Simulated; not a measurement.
## Li on Al(100): change of the work function

Aim: the work function of Al(100) at several coverages of Li (hollow site), and the dipole that each adsorbate carries.

Program: an electronic-structure code. Level of theory: plane-wave DFT, PBE, built-in PAW. Results are calculated unless marked as measured.

### 1. Starting point

The cell holds 4 atoms: 4 Al. Cell: a = 2.864 Å, b = 2.864 Å, c = 24.075 Å, α = 90.0°, β = 90.0°, γ = 90.0°. Vacuum lies along c.

### 2. The clean slab

The bare slab comes first, as the zero from which every change is counted. The two lowest layers are held at bulk places and the upper ones relax. The dipole correction removes the false field that a one-sided slab makes across the periodic vacuum, so each face gets a flat vacuum level of its own.

The input, input.yaml:

```yaml
crystal:
  lattice:
    - [2.8637824638, 0.0, 0.0]
    - [0.0, 2.8637824638, 0.0]
    - [0.0, 0.0, 24.075]
  atoms:
    - { symbol: Al, position: [0.5, 0.5, 0.3738317757] }
    - { symbol: Al, position: [0.0, 0.0, 0.4579439252] }
    - { symbol: Al, position: [0.5, 0.5, 0.5420560748] }
    - { symbol: Al, position: [0.0, 0.0, 0.6261682243] }
kpoints:
  mp_grid: { grid: [12, 12, 1] }
hamiltonian:
  xc: pbe
scf:
  occupations: { method: fermi_dirac, width: 0.1 }
  convergence: { dr2_threshold: 1.0e-08 }
efield:
  axis: 3
  dipole_correction: true
  ramp_position: 0.97
  ramp_width: 0.06
relax:
  f_tol: 0.02
  max_steps: 60
  constraints: [{ sites: [0, 1] }]
output:
  write_potential: true
  write_density: true
  volumetric_format: npy
```

Run with:

```console
$ dft run input.yaml --threads 2 --pin off --max-ram 4096MiB --backend cpu --events-out ev --progress --plain --runs-dir out
```

Numbers of over 12 decimals in the logs are rounded to 6 here.

Output:

```text
Engine: dft, x86_64-unknown-linux-gnu
Pseudopotentials: kind: paw
Pseudopotential: Al, paw, valence charge 3, recommended cutoff 420 eV (normal), Al.paw
Functional definition: PBE
  parameter kappa = 0.804
  parameter beta = 0.066725
  exchange = pbe_x(kappa = kappa, mu = beta*pi^2/3)
  correlation = pbe_c(beta = beta)
Crystal: 4 atoms, lattice volume = 197.445 Å³
Basis set: ecut = 420 eV, 3877 PW (Γ), exchange–correlation on 40×40×324 points (8 copies of the dense FFT grid, shifted against one another)
Bands: 10, of which v1, the nominal top of the filled ones, is band 6 counted from 1 (5 counted from 0)
Symmetry: 8 space group operations
k-points: 28 of 144
Non-local potential: Al, projectors of the file, l = 0: 2, l = 1: 2, l = 2: 1
PAW form: soft (Blöchl's): semilocal exchange-correlation on the pseudo side does not see the compensation charge
PAW one-centre angular grid: Al, 110 points (default); XC on 64 Gauss nodes
Initial density: superposition of atomic densities (neutral atoms: chi_scale 0, normalization atom), corrected by the library's trained network
Initial wavefunctions: pseudopotential atomic-orbital guess
Functional: x = pbe(κ = 0.804, μ = 0.219515), c = pbe(β = 0.066725)
SCF iter   1: F=—  HF=-2149.073312 eV  |F-HF|=—  |Δ(HF+E_count)|=         —  Δρ=1.35e-3  dr2=4.43e-2  ethr=1.77e-3  p=0.000 e·Å  D=5.93e-14 V/Å  ΔV_dip=-0.00 eV  dr2_dipole=8.89e-8  V_vac-E_F(+/−)=4.19/4.19 eV  ⟨swp⟩=7.7  Hψ=2497  notcnv=0
efield: sawtooth ramp at fractional position 0.9700 (set: `efield.ramp_position`, or a place that a band, a saddle search or an elastic batch's reference lends), width 0.0600; the density the first Hamiltonian is built on has a dipole p = 0.000 e·Å; the dipole correction subtracts the counter field D = 5.93e-14 V/Å, which shifts the + side's vacuum level by -0.00 eV against the − side's; the planar-averaged density in the ramp window peaks in size at 7.4e-6 e/Å³
preconditioner: auto → LDOS  [metal: Δε(μ)=0.111 eV  Ē_g=6.245 eV  σ=0.100 eV  W_gap=0.27  n_scr=12 (ndim 8)  ℏωp=9.2 eV  f_vac=0.539  D(μ)=1.77/eV (n_scr^D=8)  β→1.0]
SCF iter   2: F=—  HF=-2149.069338 eV  |F-HF|=—  |Δ(HF+E_count)|=   3.97e-3  Δρ=3.72e-4  dr2=2.51e-4  ethr=3.69e-4  p=-0.000 e·Å  D=-1.60e-6 V/Å  ΔV_dip=0.00 eV  dr2_dipole=1.12e-7  V_vac-E_F(+/−)=4.30/4.30 eV  ⟨swp⟩=1.2  Hψ=520  notcnv=0
SCF iter   3: F=—  HF=-2149.069584 eV  |F-HF|=—  |Δ(HF+E_count)|=   2.46e-4  Δρ=6.51e-5  dr2=6.56e-5  ethr=2.09e-6  p=0.000 e·Å  D=1.18e-6 V/Å  ΔV_dip=-0.00 eV  dr2_dipole=1.43e-9  V_vac-E_F(+/−)=4.30/4.30 eV  ⟨swp⟩=2.6  Hψ=553  notcnv=0
SCF iter   4: F=—  HF=-2149.069765 eV  |F-HF|=—  |Δ(HF+E_count)|=   1.81e-4  Δρ=1.90e-5  dr2=7.49e-6  ethr=5.47e-7  p=0.000 e·Å  D=1.08e-6 V/Å  ΔV_dip=-0.00 eV  dr2_dipole=3.06e-11  V_vac-E_F(+/−)=4.30/4.30 eV  ⟨swp⟩=1.4  Hψ=323  notcnv=0
SCF iter   5: F=—  HF=-2149.069768 eV  |F-HF|=—  |Δ(HF+E_count)|=   2.46e-6  Δρ=2.85e-6  dr2=1.76e-8  ethr=6.24e-8  p=0.000 e·Å  D=1.09e-7 V/Å  ΔV_dip=-0.00 eV  dr2_dipole=2.58e-10  V_vac-E_F(+/−)=4.30/4.30 eV  ⟨swp⟩=2.1  Hψ=349  notcnv=0
SCF iter   6: F=-2149.069768 eV  HF=-2149.069768 eV  |F-HF|=2.21e-9  |Δ(HF+E_count)|=   1.32e-7  Δρ=9.92e-7  dr2=8.45e-9  ethr=8.33e-11  p=0.000 e·Å  D=2.72e-7 V/Å  ΔV_dip=-0.00 eV  dr2_dipole=9.45e-11  V_vac-E_F(+/−)=4.30/4.30 eV  ⟨swp⟩=10.3  Hψ=2054  notcnv=0
SCF 1 converged in 6 iterations: F = -2149.069768 eV  dr2 = 8.45e-9
  greatest PAW one-centre occupation: 0.476 electrons in one spin orbital (limit 2), on the Al atom at site 0 (counted from 0), in its partial waves of l = 0
relax step   1: F+E_penalty+E_count = -2149.06976777 eV  Δ(F+E_penalty+E_count) = +0.000e0 eV  max|allowed force component| = 8.598e-2 eV/Å  Δτ_max = 0.0000 Å  (6 SCF iters, accepted)
Initial density: handed on by an earlier stage of this run
Initial wavefunctions: those handed on with the density
iter 1 solved again at ethr=3.58e-5 eV; its pass at ethr=3.10e-3 eV (dr2=4.30e-3 eV) is discarded
SCF iter   1: F=—  HF=-2149.070735 eV  |F-HF|=—  |Δ(HF+E_count)|=         —  Δρ=3.87e-4  dr2=4.25e-3  ethr=3.58e-5  p=0.000 e·Å  D=2.72e-7 V/Å  ΔV_dip=-0.00 eV  dr2_dipole=8.48e-4  V_vac-E_F(+/−)=4.30/4.30 eV  ⟨swp⟩=1.1  Hψ=1337  notcnv=0
efield: sawtooth ramp at fractional position 0.9700 (set: `efield.ramp_position`, or a place that a band, a saddle search or an elastic batch's reference lends), width 0.0600; the density the first Hamiltonian is built on has a dipole p = 0.000 e·Å; the dipole correction subtracts the counter field D = 2.72e-7 V/Å, which shifts the + side's vacuum level by -0.00 eV against the − side's; the planar-averaged density in the ramp window peaks in size at 1.1e-7 e/Å³
preconditioner: auto → LDOS  [metal: Δε(μ)=0.091 eV  Ē_g=6.216 eV  σ=0.100 eV  W_gap=0.22  n_scr=12 (ndim 8)  ℏωp=9.2 eV  f_vac=0.537  D(μ)=1.89/eV (n_scr^D=10)  β→1.0]
SCF iter   2: F=—  HF=-2149.070368 eV  |F-HF|=—  |Δ(HF+E_count)|=   3.66e-4  Δρ=2.37e-4  dr2=6.53e-4  ethr=3.54e-5  p=0.000 e·Å  D=5.37e-5 V/Å  ΔV_dip=-0.00 eV  dr2_dipole=5.89e-5  V_vac-E_F(+/−)=4.30/4.30 eV  ⟨swp⟩=2.3  Hψ=395  notcnv=0
SCF iter   3: F=—  HF=-2149.070334 eV  |F-HF|=—  |Δ(HF+E_count)|=   3.39e-5  Δρ=4.24e-5  dr2=3.63e-5  ethr=5.44e-6  p=0.000 e·Å  D=3.76e-4 V/Å  ΔV_dip=-0.01 eV  dr2_dipole=5.08e-6  V_vac-E_F(+/−)=4.29/4.30 eV  ⟨swp⟩=2.6  Hψ=441  notcnv=0
SCF iter   4: F=—  HF=-2149.070508 eV  |F-HF|=—  |Δ(HF+E_count)|=   1.74e-4  Δρ=8.66e-6  dr2=3.60e-7  ethr=3.03e-7  p=0.000 e·Å  D=3.71e-4 V/Å  ΔV_dip=-0.01 eV  dr2_dipole=7.79e-10  V_vac-E_F(+/−)=4.29/4.30 eV  ⟨swp⟩=1.8  Hψ=407  notcnv=0
SCF iter   5: F=—  HF=-2149.070509 eV  |F-HF|=—  |Δ(HF+E_count)|=   4.41e-7  Δρ=2.82e-6  dr2=1.68e-8  ethr=3.00e-9  p=0.000 e·Å  D=3.75e-4 V/Å  ΔV_dip=-0.01 eV  dr2_dipole=8.10e-10  V_vac-E_F(+/−)=4.29/4.30 eV  ⟨swp⟩=2.5  Hψ=523  notcnv=0
SCF iter   6: F=-2149.070509 eV  HF=-2149.070509 eV  |F-HF|=3.50e-9  |Δ(HF+E_count)|=   4.54e-8  Δρ=6.31e-7  dr2=1.37e-9  ethr=8.33e-11  p=0.000 e·Å  D=3.78e-4 V/Å  ΔV_dip=-0.01 eV  dr2_dipole=1.03e-10  V_vac-E_F(+/−)=4.29/4.30 eV  ⟨swp⟩=9.2  Hψ=1841  notcnv=0
SCF 2 converged in 6 iterations: F = -2149.070509 eV  dr2 = 1.37e-9
  greatest PAW one-centre occupation: 0.477 electrons in one spin orbital (limit 2), on the Al atom at site 3 (counted from 0), in its partial waves of l = 0
relax step   2: F+E_penalty+E_count = -2149.07050878 eV  Δ(F+E_penalty+E_count) = -7.410e-4 eV  max|allowed force component| = 1.989e-2 eV/Å  Δτ_max = 0.0157 Å  (6 SCF iters, accepted)
NSCF: frozen V_eff on 28 k-points
the search or the solves at the SCF's close seem to have found levels that the self-consistency loop had missed (the run counts 1). By its estimate they hold under 1e-12 electrons; where the run keeps them, the occupations were computed again with them
WARN: The output density's exchange-correlation potential varies sharply where the density is thin. Do not read a vacuum level from v_tot or v_xc, or from such a field of the output density. On a cell that repeats whose density bears no net charge and no dipole along the vacuum's axis use v_es (v_loc + v_h of the components); under efield.dipole_correction with no amplitude use v_es + v_field, which holds any externa [...]
SCF converged after 6 iterations
Free energy (F): -2149.070509 eV
Harris-Foulkes:  -2149.070509 eV  (|F-HF|=3.50e-9)
Internal energy: -2149.011085 eV  (E = F + TS)
E sigma→0 (E₀):  -2149.040797 eV
Entropy (-TS):   -0.059424 eV (-14.856 meV/atom)
Fermi energy:    -0.147918 eV
Dipole field:    D = 0.000364 V/Å  (p = 0.000397 e·Å, saw-weighted, corrected)
Work function:   Φ+ = 4.2929 eV   Φ− = 4.3016 eV
Levels:          The Fermi level and band energies are counted from a zero that moves with the ramp; work functions are not
--- Per-component energies (eV) ---
  E_band       = -50.329324
  E_kinetic    = 85.713780
  E_local      = -2761.718003  (includes V_loc(G=0)·N_el)
  E_nonlocal   = 41.955322
  E_hartree    = 1354.964306
  E_xc         = -155.889556
  E_vxc        = -111.721352  (∫ρ·V_xc dr)
  E_paw        = -1869.136310  (= ΣΔE_a)
  E_vpaw       = -14.488216  (= ΣTr[D̂ρ^β])
  E_aug_tail   = -0.000009  (compensation charges beyond the density's cutoff)
  E_efield     = 0.000000  (sawtooth field / dipole correction)
  E_vefield    = 0.000005  (∫n·V_field dr)
  E_ewald      = 1155.099385
  E_smearing   = -0.059424  (= −TS)
  E_closure    = 0.000000  (closes the sum)
  Σ components = -2149.070509   (vs F -2149.070509, Δ=0.00e0)
--- Forces (eV/Å), atoms counted from 1 ---
  atom   1  Al    -0.00000000     0.00000000    -0.04353653
  atom   2  Al     0.00000000     0.00000000     0.03675537
  atom   3  Al    -0.00000000     0.00000000     0.01989356
  atom   4  Al    -0.00000000     0.00000000    -0.01311346
  max |Σ_I F_I| component: 1.06e-6 eV/Å
--- Band table (eV; the first three rows and the last of 28) ---
  k-point 0: bands = ["-10.7344", "-9.3519", "-7.2434", "-4.4197", "-2.1006", "1.3274", "3.2832", "4.1394", "4.3751", "5.5434"]
  k-point 1: bands = ["-10.6095", "-9.2280", "-7.1208", "-4.2979", "-1.9846", "1.4396", "3.4047", "3.5200", "4.2685", "4.4924"]
  k-point 2: bands = ["-10.2356", "-8.8569", "-6.7537", "-3.9335", "-1.6377", "1.1533", "1.8770", "2.5034", "3.7893", "4.4870"]
  k-point 27: bands = ["-2.5943", "-2.5943", "-1.3140", "-1.3140", "-1.2842", "-1.2630", "0.1501", "0.1695", "0.6486", "0.6486"]
--- Relaxed structure (2 steps of the walk, 2 accepted, 0 SCFs on fresh bases) ---
  F+E_penalty+E_count = -2149.07050878 eV   max|allowed force component| = 1.989e-2 eV/Å
  atoms:
    - { symbol: Al, position: [0.5, 0.5, 0.373832] }
    - { symbol: Al, position: [0.0, 0.0, 0.457944] }
    - { symbol: Al, position: [0.5, 0.5, 0.541405] }
    - { symbol: Al, position: [0, 0.0, 0.626621] }
```

Elapsed: 8.1 s, on 2 threads of Intel Xeon Platinum 8259CL at 2.50GHz (Skylake/Cascade Lake), shared host; peak memory 0.45 GiB.

Step by step:

```
step  energy less that of the first step (eV)  largest force component (eV/Å)
   1                                   0.0000                          0.0860
   2                                  -0.0007                          0.0199
```

The run keeps the 8 symmetry operations that it works with, so distortions that break them were not tested.

The atoms that moved most (Å):

```
atom     dx     dy      dz  length
 Al3  0.000  0.000  -0.016   0.016
 Al4  0.000  0.000   0.011   0.011
```

Final coordinates:

```xyz
4
Lattice="2.8638 0.0000 0.0000 0.0000 2.8638 0.0000 0.0000 0.0000 24.0750" Properties=species:S:1:pos:R:3
Al    1.4319    1.4319    9.0000
Al    0.0000    0.0000   11.0250
Al    1.4319    1.4319   13.0343
Al    0.0000    0.0000   15.0859
```

Numbers from this step:

```
energy at zero smearing   : -2149.0408 eV
work function, upper face : 4.293 eV
dipole along the normal   : 3.97e-4 e·Å
```

Running mean over 2.025 Å of the planar mean; the ramp of the sawtooth is left out. Table of electron's electrostatic potential energy less the Fermi level by z:

```
z (Å)  electron's electrostatic potential energy less the Fermi level (eV)
    3                                                                 4.30
    4                                                                 4.30
    5                                                                 4.30
    6                                                                 4.23
    7                                                                 3.50
    8                                                               -0.524
    9                                                                -4.18
   10                                                                -4.56
   11                                                                -4.58
   12                                                                -4.62
   13                                                                -4.56
   14                                                                -4.45
   15                                                                -4.25
   16                                                               -0.942
   17                                                                 3.30
   18                                                                 4.21
   19                                                                 4.29
   20                                                                 4.29
   21                                                                 4.29
```

The relaxation took 2 steps and lowered the energy by 7.4e-4 eV; the largest force on the free atoms ends at 0.020 eV/Å.

The work function of the upper face is 4.29 eV.

[end of part 1 of 4]

[Logs are printed without paths, hosts, clocks, repeated set-up lines and the standing remarks that a program may print on its own settings, such as how far it seeks lower states.]

[Hosts, paths, dates, database ids (printed as entryN), source tags and the programs' standing remarks are cut or masked in the printed files.]

[Maps of the electrostatic potential energy from the program leave out the sawtooth potential of an applied field or a dipole correction, so their vacuum need not be flat; planar profiles and work functions include it.]
